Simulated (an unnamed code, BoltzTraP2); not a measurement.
# Band extrema and thermoelectric coefficients of SiSnC2 (invented, CuAu-ordered zincblende type)

How do electrons and holes move in SiSnC2 (invented, CuAu-ordered zincblende type)? Find the band edges, their curvature and the transport coefficients against doping.

Main program and level: unnamed code; DFT PBE, scalar-relativistic, plane waves, PAW.

This is a report of a sequence of runs, with most program output left out.

## Step 1: The starting structure

It takes space group P-4m2 (No. 115, tetragonal). The conventional cell has a = 3.331 Å, b = 3.331 Å, c = 4.711 Å, α = 90.00°, β = 90.00°, γ = 90.00°. Nearest to Si lie 4 C at 2.04 Å. Sn has 4 C at 2.04 Å nearest. Nearest to C lie 2 Si at 2.04 Å and 2 Sn at 2.04 Å. Farther neighbours are not listed.

## Step 2: A first look on a coarse mesh

A cheap first run: it tells metal from semiconductor and sets the mesh and the occupations of what follows.

Contents of input.yaml:

```yaml
crystal:
  lattice:
    - [3.33131, 0.0, 0.0]
    - [0.0, 3.33131, 0.0]
    - [0.0, 0.0, 4.71118]
  atoms:
    - { symbol: Si, position: [0.0, 0.0, 0.0] }
    - { symbol: Sn, position: [0.5, 0.5, 0.5] }
    - { symbol: C, position: [0.0, 0.5, 0.25] }
    - { symbol: C, position: [0.5, 0.0, 0.75] }
kpoints:
  mp_grid: { grid: [6, 6, 4] }
hamiltonian:
  xc: pbe
scf:
  occupations: { method: gaussian, width: 0.1 }
output:
  forces: true
  stress: true
  eigenvalues: true
```

Run with:

```
$ dft run input.yaml --threads 2 --pin off --max-ram 5120MiB --backend cpu --events-out ev --progress --plain --runs-dir out
```

The job ended after 1.2 s (2 threads of Arm Neoverse V2, shared host; peak memory 0.32 GiB).

A gap read on the k-mesh alone can miss the band edges.

This step gave:

- free energy: -7159.4082 eV
- pressure: 7.667 GPa
- energy per atom: -1789.8521 eV
- volume per atom: 13.07 Å³
- VBM k: 0, 0, 0
- CBM k: -0.5, -0.5, 0
- gap on the ground-state mesh: 1.307 eV
- direct gap on the ground-state mesh: 1.368 eV

Force by atom:

| atom | x (eV/Å) | y (eV/Å) | z (eV/Å) | size |
| --- | --- | --- | --- | --- |
| Si1 | 0.00 | 0.00 | 0.00 | 0.00 |
| Sn2 | 0.00 | 0.00 | 0.00 | 0.00 |
| C3 | 0.00 | 0.00 | -4.34 | 4.34 |
| C4 | 0.00 | 0.00 | 4.34 | 4.34 |

The cell starts compressed (7.7 GPa), and the mesh shows a gap of 1.31 eV.

## Step 3: Rough relaxation

The start is far from rest, so a rough relaxation on the coarse mesh comes first.

input.yaml, as its differences from that of step 2:

```diff
@@ -20 +20,6 @@
   eigenvalues: true
+relax:
+  adjacent_minimum: "off"
+  f_tol: 0.05
+  max_steps: 80
+  cell: { stress_tol: 0.5 }
```

Wall time 6.5 s (2 threads); peak memory 0.34 GiB.

Step by step:

```
step  energy less that of the first step (eV)  largest force component (eV/Å)  pressure (GPa)  volume (Å³)
   1                                   0.0000                          4.3395            7.67        52.28
   2                                  -0.7616                          0.7061           -4.02        54.19
   3                                  -0.8125                          0.2549            0.51        52.52
   4                                  -0.8212                          0.0223           -0.10        52.73
  5*                                  -0.8220                          0.0223           -0.07        52.73
```

Relaxation steps marked * repeat the geometry before them on a plane-wave basis chosen anew for their cell, so energy and pressure can jump there.

The run keeps the 8 symmetry operations that it works with, so distortions that break them were not tested.

```
conventional cell, symmetrised  before  after  change
                         a (Å)   3.331  3.330  -0.0 %
                         b (Å)   3.331  3.330  -0.0 %
                         c (Å)   4.711  4.756  +1.0 %
              volume (Å³/atom)   13.07  13.18  +0.9 %
```

The atoms that moved most (Å, as changes of fractional coordinates times the final cell):

| atom | dx | dy | dz | length |
| --- | --- | --- | --- | --- |
| C3 | 0.000 | 0.000 | -0.190 | 0.190 |
| C4 | 0.000 | 0.000 | 0.190 | 0.190 |

The relaxed structure:

```xyz
4
Lattice="3.3297 0.0000 0.0000 0.0000 3.3297 0.0000 0.0000 0.0000 4.7561" Properties=species:S:1:pos:R:3 pbc="T T T"
Si    0.0000    0.0000    0.0000
Sn    1.6648    1.6648    2.3780
C     0.0000    1.6648    0.9986
C     1.6648    0.0000    3.7575
```

Numbers from this step:

- free energy: -7160.2302 eV
- pressure: -0.07010 GPa
- energy per atom: -1790.0576 eV
- volume per atom: 13.18 Å³
- gap on the ground-state mesh: 1.152 eV
- direct gap on the ground-state mesh: 2.093 eV

The relaxation ends with a largest force component of 0.022 eV/Å and a pressure of -0.07 GPa.

## Step 4: Relaxing the structure

Band edges move by tens of meV for each per cent of volume, so cell and ions are relaxed before anything is read from the bands.

Contents of input.yaml:

```yaml
crystal:
  lattice:
    - [3.3296587273, 0.0, 0.0]
    - [0.0, 3.3296587273, 0.0]
    - [0.0, 0.0, 4.7560899043]
  atoms:
    - { symbol: Si, position: [0.0, 0.0, 0.0] }
    - { symbol: Sn, position: [0.5, 0.5, 0.5] }
    - { symbol: C, position: [0.0, 0.5, 0.2099577381] }
    - { symbol: C, position: [0.5, 0.0, 0.7900422619] }
kpoints:
  mp_grid: { grid: [8, 8, 6] }
hamiltonian:
  xc: pbe
scf:
  occupations: { method: gaussian, width: 0.02 }
output:
  forces: true
  stress: true
  eigenvalues: true
  write_density: true
  write_potential: true
  elf: true
  volumetric_format: npy
relax:
  adjacent_minimum: "off"
  f_tol: 0.005
  max_steps: 80
  cell: { stress_tol: 0.05 }
```

Elapsed: 11 s, on 2 threads; peak memory 0.38 GiB; 21 s of CPU time.

Step by step:

| step | energy less that of the first step (eV) | largest force component (eV/Å) | pressure (GPa) | volume (Å³) |
| --- | --- | --- | --- | --- |
| 1 | 0.0000 | 0.0212 | -0.05 | 52.73 |
| 2 | -0.0001 | 0.0056 | -0.06 | 52.73 |
| 3 | -0.0001 | 0.0038 | -0.02 | 52.72 |
| 4* | -0.0001 | 0.0039 | -0.02 | 52.72 |

Relaxation steps marked * repeat the geometry before them on a plane-wave basis chosen anew for their cell, so energy and pressure can jump there.

Forces are held to the 8 operations that the run works with; a distortion that breaks them can't arise in this run.

```csv
"conventional cell, symmetrised",before,after,change
a (Å),3.330,3.327,-0.1 %
b (Å),3.330,3.327,-0.1 %
c (Å),4.756,4.762,+0.1 %
volume (Å³/atom),13.18,13.18,-0.0 %
```

This step gave:

```
free energy                         : -7160.2355 eV
pressure                            : -0.02029 GPa
energy per atom                     : -1790.0589 eV
gap on the ground-state mesh        : 1.143 eV
direct gap on the ground-state mesh : 2.099 eV
```

ELF in the ac plane at fractional y = 0.000, with atoms of Si and C within 0.2 Å of it. It is the smooth field of the valence electrons, not physical close to the nuclei.

Values, 20 rows by 14 columns, each cell a mean:
```
0.27 0.31 0.59 0.83 0.89 0.85 0.80 0.77 0.81 0.87 0.89 0.81 0.53 0.28
0.21 0.44 0.77 0.91 0.92 0.87 0.75 0.69 0.77 0.88 0.92 0.90 0.73 0.37
0.34 0.57 0.83 0.91 0.90 0.79 0.51 0.35 0.55 0.83 0.91 0.90 0.80 0.52
0.41 0.57 0.77 0.86 0.84 0.64 0.23 0.07 0.28 0.72 0.85 0.85 0.75 0.53
0.33 0.44 0.63 0.75 0.76 0.57 0.23 0.08 0.27 0.64 0.76 0.74 0.61 0.41
0.17 0.25 0.42 0.58 0.67 0.65 0.55 0.49 0.57 0.67 0.66 0.56 0.39 0.23
0.08 0.13 0.26 0.44 0.59 0.68 0.71 0.72 0.71 0.67 0.56 0.41 0.24 0.12
0.04 0.07 0.16 0.30 0.48 0.62 0.69 0.71 0.69 0.59 0.45 0.28 0.14 0.06
0.02 0.04 0.09 0.19 0.34 0.48 0.56 0.58 0.55 0.45 0.31 0.17 0.08 0.03
0.02 0.03 0.05 0.11 0.20 0.31 0.38 0.40 0.37 0.29 0.19 0.10 0.05 0.02
0.02 0.02 0.04 0.06 0.11 0.17 0.21 0.23 0.21 0.16 0.10 0.06 0.03 0.02
0.03 0.03 0.04 0.05 0.07 0.11 0.13 0.14 0.13 0.10 0.07 0.05 0.04 0.03
0.07 0.06 0.06 0.06 0.06 0.07 0.08 0.08 0.08 0.07 0.06 0.06 0.06 0.07
0.15 0.13 0.11 0.08 0.06 0.06 0.05 0.05 0.05 0.06 0.07 0.09 0.11 0.14
0.27 0.25 0.20 0.14 0.09 0.06 0.04 0.04 0.04 0.06 0.10 0.15 0.21 0.26
0.39 0.37 0.31 0.23 0.14 0.08 0.05 0.04 0.05 0.09 0.16 0.25 0.32 0.38
0.33 0.33 0.32 0.28 0.20 0.13 0.09 0.08 0.09 0.15 0.22 0.28 0.32 0.33
0.20 0.20 0.23 0.28 0.30 0.26 0.21 0.19 0.22 0.27 0.30 0.27 0.22 0.20
0.24 0.17 0.19 0.36 0.49 0.49 0.44 0.42 0.45 0.49 0.48 0.33 0.18 0.18
0.45 0.25 0.31 0.58 0.74 0.72 0.68 0.66 0.68 0.73 0.72 0.54 0.27 0.27
```
Columns run along a (3.3 Å), rows up along c (4.8 Å). Atoms in or near the plane, at fractional coordinates: Si at (0.00, 0.00), C at (0.50, 0.79).

Valence density in the ac plane at fractional y = 0.000, with atoms of Si and C within 0.2 Å of it. It is the smooth field of the valence electrons, not physical close to the nuclei.

Values in e/Å³, 20 rows by 14 columns, each cell a mean:
```
0.1 0.2 0.4 0.6 0.7 0.7 0.7 0.7 0.7 0.7 0.6 0.6 0.4 0.2
0.2 0.3 0.5 0.7 0.9 1.1 1.2 1.3 1.2 1.0 0.9 0.7 0.5 0.3
0.3 0.4 0.5 0.7 1.0 1.5 1.7 1.7 1.7 1.4 1.0 0.7 0.5 0.4
0.3 0.3 0.5 0.7 1.0 1.6 1.8 1.7 1.8 1.5 1.0 0.6 0.4 0.3
0.2 0.2 0.3 0.5 0.9 1.4 1.6 1.7 1.6 1.3 0.8 0.5 0.3 0.2
0.1 0.1 0.2 0.3 0.6 1.0 1.3 1.4 1.3 0.9 0.5 0.3 0.2 0.1
0.1 0.1 0.1 0.2 0.4 0.7 0.9 1.0 0.9 0.6 0.4 0.2 0.1 0.1
0.1 0.1 0.1 0.2 0.3 0.4 0.5 0.6 0.5 0.4 0.2 0.1 0.1 0.1
0.0 0.0 0.1 0.1 0.2 0.3 0.3 0.3 0.3 0.2 0.2 0.1 0.1 0.0
0.0 0.0 0.1 0.1 0.1 0.2 0.2 0.2 0.2 0.2 0.1 0.1 0.1 0.0
0.0 0.0 0.1 0.1 0.1 0.1 0.1 0.1 0.1 0.1 0.1 0.1 0.0 0.0
0.0 0.1 0.1 0.1 0.1 0.1 0.1 0.1 0.1 0.1 0.1 0.1 0.1 0.1
0.1 0.1 0.1 0.1 0.1 0.1 0.1 0.1 0.1 0.1 0.1 0.1 0.1 0.1
0.1 0.1 0.1 0.1 0.1 0.1 0.1 0.1 0.1 0.1 0.1 0.1 0.1 0.1
0.2 0.2 0.1 0.1 0.1 0.1 0.1 0.1 0.1 0.1 0.1 0.1 0.1 0.2
0.3 0.2 0.2 0.2 0.1 0.1 0.1 0.1 0.1 0.1 0.1 0.2 0.2 0.3
0.3 0.3 0.3 0.2 0.1 0.1 0.1 0.1 0.1 0.1 0.2 0.2 0.3 0.3
0.2 0.2 0.3 0.2 0.2 0.1 0.1 0.1 0.1 0.2 0.2 0.2 0.3 0.2
0.1 0.2 0.2 0.3 0.3 0.2 0.2 0.2 0.2 0.2 0.3 0.3 0.2 0.1
0.1 0.1 0.3 0.4 0.4 0.4 0.4 0.4 0.4 0.4 0.4 0.4 0.2 0.1
```
Columns run along a (3.3 Å), rows up along c (4.8 Å). Atoms in or near the plane, at fractional coordinates: Si at (0.00, 0.00), C at (0.50, 0.79).

Electrostatic potential energy in the ac plane at fractional y = 0.000, with atoms of Si and C within 0.2 Å of it. With pseudopotentials it is smooth inside the atoms' cores, unlike the true potential.

Ten even steps from '_' (-56 eV) to '@' (13 eV):
```
____..==##%%@@@@@@@@@@@@%%##==..__
....--++##%%%%##****##%%%%##++--..
--==++##%%%%**==::::==**%%%%##++==
**####%%%%%%==..____..==%%%%%%####
%%%%%%@@@@##==________==##@@@@%%%%
@@@@@@@@@@%%==________==%%@@@@@@@@
@@@@@@@@@@%%**--::::--**%%@@@@@@@@
@@@@@@@@@@@@%%##****##%%@@@@@@@@@@
@@@@@@@@@@@@@@@@%%%%@@@@@@@@@@@@@@
@@@@@@@@@@@@@@@@@@@@@@@@@@@@@@@@@@
@@@@@@@@@@@@@@@@@@@@@@@@@@@@@@@@@@
@@@@@@@@@@@@@@@@@@@@@@@@@@@@@@@@@@
@@@@@@@@@@@@@@@@@@@@@@@@@@@@@@@@@@
@@@@@@@@@@@@@@@@@@@@@@@@@@@@@@@@@@
@@@@@@@@@@@@@@@@@@@@@@@@@@@@@@@@@@
@@@@@@@@@@@@@@@@@@@@@@@@@@@@@@@@@@
@@@@@@@@@@@@@@@@@@@@@@@@@@@@@@@@@@
@@@@@@@@@@@@@@@@@@@@@@@@@@@@@@@@@@
%%%%%%@@@@@@@@@@@@@@@@@@@@@@@@%%%%
****##%%%%@@@@@@@@@@@@@@@@%%%%##**
--==++##%%@@@@@@@@@@@@@@@@%%##++==
....--++##%%@@@@@@@@@@@@%%##++--..
____..--**%%@@@@@@@@@@@@%%**--..__
____..--**%%@@@@@@@@@@@@%%**--..__
```
Columns run along a (3.3 Å; values clipped at the 3rd and 97th percentile), rows up along c (4.8 Å). Atoms in or near the plane, at fractional coordinates: Si at (0.00, 0.00), C at (0.50, 0.79).

## Step 5: Tighter thresholds

The runs that follow take small differences, which need a base closer to rest than an ordinary relaxation gives.

Contents of input.yaml:

```yaml
crystal:
  lattice:
    - [3.3271814106, 0.0, 0.0]
    - [0.0, 3.3271814106, 0.0]
    - [0.0, 0.0, 4.7622265448]
  atoms:
    - { symbol: Si, position: [0.0, 0.0, 0.0] }
    - { symbol: Sn, position: [0.5, 0.5, 0.5] }
    - { symbol: C, position: [0.0, 0.5, 0.2098233715] }
    - { symbol: C, position: [0.5, 0.0, 0.7901766285] }
kpoints:
  mp_grid: { grid: [8, 8, 6] }
hamiltonian:
  xc: pbe
scf:
  occupations: { method: fixed }
output:
  forces: true
  stress: true
  eigenvalues: true
relax:
  adjacent_minimum: "off"
  f_tol: 0.001
  max_steps: 60
  cell: { stress_tol: 0.01 }
```

The job ended after 9.7 s (2 threads; peak memory 0.38 GiB; 19 s of CPU time).

Little changed from the start: no atom moved by 0.005 Å and no cell edge by 0.1 %.

This step gave:

| Item | Value |
| --- | --- |
| free energy | -7160.2354 eV |
| pressure | -3.45e-4 GPa |
| gap on the ground-state mesh | 1.142 eV |
| direct gap on the ground-state mesh | 2.100 eV |

## Step 6: Band mesh and path

A mesh of 18×18×12 points at fixed density shows where the extrema lie and feeds the interpolation.

Contents of input.yaml:

```yaml
crystal:
  lattice:
    - [3.327038358, 0.0, 0.0]
    - [0.0, 3.327038358, 0.0]
    - [0.0, 0.0, 4.7620137618]
  atoms:
    - { symbol: Si, position: [0.0, 0.0, 0.0] }
    - { symbol: Sn, position: [0.5, 0.5, 0.5] }
    - { symbol: C, position: [0.0, 0.5, 0.2097826511] }
    - { symbol: C, position: [0.5, 0.0, 0.7902173489] }
kpoints:
  mp_grid: { grid: [8, 8, 6] }
  band_path:
    path:
      - [[0.0, 0.0, 0.0], [0.0, 0.5, 0.0], [0.5, 0.5, 0.0], [0.0, 0.0, 0.0], [0.0, 0.0, 0.5], [0.0, 0.5, 0.5], [0.5, 0.5, 0.5], [0.0, 0.0, 0.5]]
      - [[0.0, 0.5, 0.0], [0.0, 0.5, 0.5]]
      - [[0.5, 0.5, 0.0], [0.5, 0.5, 0.5]]
    npoints: 8
hamiltonian:
  xc: pbe
scf:
  occupations: { method: gaussian, width: 0.01 }
  n_extra_bands: 10
output:
  eigenvalues: true
  boltztrap: { nscf_kmesh: [18, 18, 12] }
checkpoint:
  read: start.run
  write: ck
  compress: false
  write_wavefunctions: false
  write_every: 100000
```

Run time: 17 s. Hardware: 2 threads; peak memory 0.45 GiB.

Numbers from this step:

```yaml
free_energy: -7160.2355 eV
```

The electronic bands at the labelled points (eV, zero at the Fermi level of the run; v1 is the highest filled band, c1 the lowest empty one):

| point | v4 | v3 | v2 | v1 | c1 | c2 | c3 | c4 |
| --- | --- | --- | --- | --- | --- | --- | --- | --- |
| Γ | -4.12 | -1.59 | -0.57 | -0.57 | 1.53 | 1.78 | 2.93 | 5.81 |
| halfway | -3.63 | -3.39 | -2.20 | -0.78 | 1.85 | 3.28 | 4.80 | 6.18 |
| X | -5.02 | -4.67 | -2.87 | -1.29 | 2.75 | 4.72 | 5.00 | 5.45 |
| halfway | -4.50 | -4.37 | -4.23 | -2.98 | 1.98 | 2.74 | 3.92 | 5.45 |
| M | -4.41 | -3.82 | -3.82 | -3.18 | 0.57 | 0.57 | 2.20 | 3.56 |
| halfway | -5.32 | -3.96 | -2.65 | -2.30 | 2.37 | 3.65 | 3.77 | 6.74 |
| Γ | -4.12 | -1.59 | -0.57 | -0.57 | 1.53 | 1.78 | 2.93 | 5.81 |
| halfway | -3.86 | -2.43 | -1.17 | -1.17 | 1.40 | 2.89 | 3.35 | 4.90 |
| Z | -3.46 | -3.46 | -1.84 | -1.84 | 2.08 | 3.40 | 3.48 | 4.30 |
| halfway | -3.18 | -2.67 | -2.27 | -1.48 | 2.85 | 3.56 | 4.96 | 5.40 |
| R | -2.84 | -2.11 | -1.67 | -1.07 | 2.33 | 2.51 | 4.66 | 5.96 |
| halfway | -5.03 | -3.79 | -2.96 | -2.67 | 3.83 | 4.06 | 4.07 | 4.84 |
| A | -5.18 | -5.10 | -5.10 | -5.07 | 4.13 | 4.13 | 5.66 | 6.72 |
| halfway | -4.75 | -4.60 | -2.31 | -1.51 | 3.54 | 3.60 | 5.05 | 6.33 |
| Z | -3.46 | -3.46 | -1.84 | -1.84 | 2.08 | 3.40 | 3.48 | 4.30 |
| jump to X | -5.02 | -4.67 | -2.87 | -1.29 | 2.75 | 4.72 | 5.00 | 5.45 |
| halfway | -3.24 | -3.14 | -2.86 | -1.18 | 2.76 | 3.65 | 4.45 | 5.92 |
| R | -2.84 | -2.11 | -1.67 | -1.07 | 2.33 | 2.51 | 4.66 | 5.96 |
| jump to M | -4.41 | -3.82 | -3.82 | -3.18 | 0.57 | 0.57 | 2.20 | 3.56 |
| halfway | -4.75 | -4.54 | -4.54 | -4.19 | 2.05 | 2.05 | 3.76 | 4.66 |
| A | -5.18 | -5.10 | -5.10 | -5.07 | 4.13 | 4.13 | 5.66 | 6.72 |

The path shows an indirect gap of 1.14 eV (valence top at Γ, conduction bottom at M). The least direct gap is 2.03 eV.

## Step 7: Locating the extrema

An extremum need not lie on a mesh point. Small steps around each candidate give slope and curvature, and a Newton step moves towards the true extremum.

input.yaml, the sections that differ from step 6:

```yaml
kpoints:
  mp_grid: { grid: [8, 8, 6] }
output:
  eigenvalues: true
  eigenstates:
    kpoints:
      - [0.0, 0.0, 0.166666667]
      - [0.027777778, 0.0, 0.166666667]
      - [0.0, 0.027777778, 0.166666667]
      - [0.0, 0.0, 0.206425198]
      - [0.019641855, 0.019641855, 0.166666667]
      - [0.019641855, -0.019641855, 0.166666667]
      - [0.019641855, 0.0, 0.194780194]
      - [0.019641855, 0.0, 0.138553139]
      - [0.0, 0.019641855, 0.194780194]
      - [0.0, 0.019641855, 0.138553139]
      - [-0.027777778, 0.0, 0.166666667]
      - [0.0, -0.027777778, 0.166666667]
      - [0.0, 0.0, 0.126908135]
      - [-0.019641855, -0.019641855, 0.166666667]
      - [-0.019641855, 0.019641855, 0.166666667]
      - [-0.019641855, 0.0, 0.138553139]
      - [-0.019641855, 0.0, 0.194780194]
      - [0.0, -0.019641855, 0.138553139]
      - [0.0, -0.019641855, 0.194780194]
# crystal, hamiltonian, scf, checkpoint: as in step 6
```

Elapsed: 3.7 s, on 2 threads; peak memory 0.37 GiB.

## Step 8: Search between mesh points

input.yaml, the sections that differ from step 7:

```yaml
output:
  eigenvalues: true
  eigenstates:
    kpoints:
      - [0.0, 0.0, 0.15818899]
      - [0.009259259, 0.0, 0.15818899]
      - [0.0, 0.009259259, 0.15818899]
      - [0.0, 0.0, 0.171441834]
      - [0.006547285, 0.006547285, 0.15818899]
      - [0.006547285, -0.006547285, 0.15818899]
      - [0.006547285, 0.0, 0.167560166]
      - [0.006547285, 0.0, 0.148817815]
      - [0.0, 0.006547285, 0.167560166]
      - [0.0, 0.006547285, 0.148817815]
      - [-0.009259259, 0.0, 0.15818899]
      - [0.0, -0.009259259, 0.15818899]
      - [0.0, 0.0, 0.144936147]
      - [-0.006547285, -0.006547285, 0.15818899]
      - [-0.006547285, 0.006547285, 0.15818899]
      - [-0.006547285, 0.0, 0.148817815]
      - [-0.006547285, 0.0, 0.167560166]
      - [0.0, -0.006547285, 0.148817815]
      - [0.0, -0.006547285, 0.167560166]
# crystal, kpoints, hamiltonian, scf, checkpoint: as in step 7
```

Wall time 3.7 s (2 threads); peak memory 0.37 GiB; 7.2 s of CPU time.

## Step 9: Effective masses

The curvature is taken from levels at small steps around each extremum, in 13 directions and at two step lengths.

input.yaml, the sections that differ from step 8:

```yaml
output:
  eigenvalues: true
  eigenstates:
    kpoints:
      - [-0.5, -0.5, 0.0]
      - [-0.495763883, -0.5, 0.0]
      - [-0.5, -0.495763883, 0.0]
      - [-0.5, -0.5, 0.006063184]
      - [-0.497004613, -0.497004613, 0.0]
      - [-0.497004613, -0.502995387, 0.0]
      - [-0.497004613, -0.5, 0.004287319]
      - [-0.497004613, -0.5, -0.004287319]
      [... 204 more points cut here ...]
# crystal, kpoints, hamiltonian, scf, checkpoint: as in step 8
```

Wall time 10 s (2 threads); peak memory 0.37 GiB; 21 s of CPU time.

Numbers from this step:

- gap: 1.142 eV
- least direct gap at the extrema: 2.100 eV

Principal masses from central differences at 0.008 and 0.03 1/Å; none where several bands meet, where no mass tensor could be fitted or where the gap at the point is too small for a parabola. Band extrema:

```csv
band,point,k1,k2,k3,valleys in the zone,degeneracy,E - E_VBM (eV),direct gap there (eV),m1 (m_e),m2 (m_e),m3 (m_e),DOS mass of one valley (m_e),conductivity mass (m_e),non-parabolicity (1/eV)
conduction,M,-0.5,-0.5,0,1,2,1.142,3.753,-,-,-,-,-,-
conduction,Γ-Z 0.32,0,0,0.1584,2,1,1.867,2.137,0.274,0.274,0.51,0.337,0.324,-
valence,Γ,0,0,0,1,2,0,2.1,-,-,-,-,-,-
valence,R,0,-0.5,-0.5,2,1,-0.5014,3.403,0.243,1.64,2.79,1.04,0.59,-
```

Cartesian directions of the cell. Directional masses, by row:

| band | point | branch from the edge | offset from the edge (eV) | m along 100 (m_e) | m along 010 (m_e) | m along 001 (m_e) | m along 110 (m_e) | m along 101 (m_e) | m along 011 (m_e) | m along 111 (m_e) |
| --- | --- | --- | --- | --- | --- | --- | --- | --- | --- | --- |
| conduction | M | 1 | 0 | 0.533 | 0.533 | 0.223 | 1.01 | 0.317 | 0.317 | 0.455 |
| conduction | M | 2 | 0 | 0.274 | 0.274 | 0.223 | 0.226 | 0.248 | 0.248 | 0.225 |
| conduction | Γ-Z 0.32 | 1 | 0 | 0.272 | 0.272 | 0.515 | 0.278 | 0.356 | 0.356 | 0.324 |
| valence | Γ | 1 | 0 | 4.55 | 4.55 | 0.565 | 0.609 | 1.01 | 1.01 | 0.594 |
| valence | Γ | 2 | 0 | 0.159 | 0.159 | 0.565 | 0.206 | 0.248 | 0.248 | 0.261 |
| valence | R | 1 | 0 | 0.242 | 1.62 | 2.48 | 0.421 | 0.452 | 2.1 | 0.594 |

Band alignment, in eV, zero at the valence-band maximum:

```csv
,energy (eV)
conduction M,1.14
conduction M,1.14
conduction Γ-Z 0.32,1.87
valence Γ,0.00
valence Γ,0.00
valence R,-0.50
```

The refined gap is 1.142 eV, within a few meV of the value on the ground-state mesh.

[end of part 1 of 2]

[Launcher and loader lines and one remark on files are left out of these logs.]

[Logs are printed without paths, hosts, clocks, repeated set-up lines and the standing remarks that a program may print on its own settings, such as how far it seeks lower states.]

[Hosts, paths, dates, database ids (printed as entryN), source tags and the programs' standing remarks are cut or masked in the printed files.]
